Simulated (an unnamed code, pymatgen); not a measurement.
# MgFe4, a series: Ga in place of Fe

Space group I4/mmm (no. 139), a = 3.6756 Å, c = 9.2681 Å.

```csv
site,atom,x,y,z
4e,Fe,1/2,1/2,0.1100
4d,Fe,1/2,0,1/4
2a,Mg,0,0,0
```

The structure is made up (other elements in a known structure type) and was relaxed with DFT (PBEsol) in that symmetry; it need not be stable.

Calculated pattern (pymatgen): kinematic powder X-ray diffraction, neutral independent atoms without anomalous dispersion, Lorentz-polarisation factor of an unpolarised beam without monochromator, no thermal factor.

Radiation: X-rays of λ = 0.1173 Å; lines of intensity 2 or more. Sites are counted in the order of the table. The series: Ga in place of Fe, at the fixed cell. At x = 0.5 the mixed sites hold 0.5 Fe, 0.5 Ga (multiplicity 4); 0.5 Fe, 0.5 Ga (multiplicity 4), and the other members scale with x.

The cell is held, so positions stay and only intensities move (strongest line of each pattern = 100).

| 2θ (°) | hkl | x = 0 | 0.2 | 0.5 |
| --- | --- | --- | --- | --- |
| 1.45 | 002 | 27.1 | 28.0 | 29.1 |
| 1.97 | 101 | 45.3 | 47.1 | 49.6 |
| 2.84 | 103 | 27.9 | 27.4 | 26.8 |
| 2.96 | 112 | 100.0 | 100.0 | 100.0 |
| 3.66 | 200 | 67.8 | 68.7 | 69.8 |
| 3.89 | 114 | 66.7 | 69.3 | 73.0 |
| 3.94 | 202 | 7.7 | 8.2 | 8.9 |
| 4.06 | 105 | 27.5 | 27.7 | 27.9 |
| 4.15 | 211 | 11.2 | 12.0 | 13.2 |
| 4.35 | 006 | 6.9 | 7.2 | 7.7 |
| 4.63 | 213 | 13.1 | 13.0 | 13.0 |
| 5.06 | 116 | 4.6 | 4.6 | 4.6 |
| 5.17 | 220 | 22.4 | 23.1 | 23.9 |
| 5.37 | 222 | 2.8 | 3.0 | 3.4 |
| 5.47 | 215 | 20.7 | 21.1 | 21.6 |
| 5.54 | 301 | 2.1 | 2.4 | 2.6 |
| 5.69 | 206 | 11.2 | 12.0 | 13.0 |
| 5.80 | 008 | 5.8 | 6.0 | 6.2 |
| 5.90 | 303 | 2.8 | 2.8 | 2.9 |
| 5.96 | 312 | 21.9 | 22.4 | 23.2 |

Among lines that reach an intensity of 2 and stay in both lists, at x = 0.5 301 rises most in proportion (2.1 to 2.6). Each list is scaled to its own strongest line, so a change of that line moves all others; ratios of lines are what counts.

The contrast between Fe and Ga is 5 electrons for X-rays and 2.16 fm for neutrons (9.45 and 7.288 fm).

The same ends with neutrons of λ = 2.41 Å (no thermal factor), 2θ from 5° to 120°, the lines of either list (24 at most); a dash means under 2:

| 2θ (°) | hkl | x = 0 | 0.5 |
| --- | --- | --- | --- |
| 30.14 | 002 | 11.8 | 9.7 |
| 41.30 | 101 | 22.4 | 18.2 |
| 55.24 | 110 | 2.4 | 2.9 |
| 61.26 | 103 | 29.0 | 30.3 |
| 64.22 | 112 | 100.0 | 100.0 |
| 81.94 | 200 | 88.8 | 87.3 |
| 88.33 | 114 | 85.9 | 78.1 |
| 89.72 | 202 | 8.7 | 7.2 |
| 93.45 | 105 | 46.4 | 46.8 |
| 96.23 | 211 | 14.1 | 11.5 |
| 102.54 | 006 | 11.4 | 10.2 |
| 112.27 | 213 | 33.7 | 35.3 |
| 113.62 | 204 | 3.6 | 4.2 |

Measured cost of this study's runs, whether or not they are used above (MgFe4), all on 4 threads of Arm Neoverse V2, shared host:

| program | run | level | atoms | k-mesh | cutoff | runs | wall time |
| --- | --- | --- | --- | --- | --- | --- | --- |
| pymatgen | X-ray powder pattern | – | – | – | – | 4 | 1.1 s each |
| pymatgen | neutron powder pattern | – | – | – | – | 2 | 1.1 s each |
| unnamed code | cell relaxation | PBEsol, spin-polarised | 5 | 10×10×10 | 420 eV | 1 | 2 min |

[Logs are printed without paths, hosts, clocks, repeated set-up lines and the standing remarks that a program may print on its own settings, such as how far it seeks lower states.]

[A formula made up here can match a known compound.]
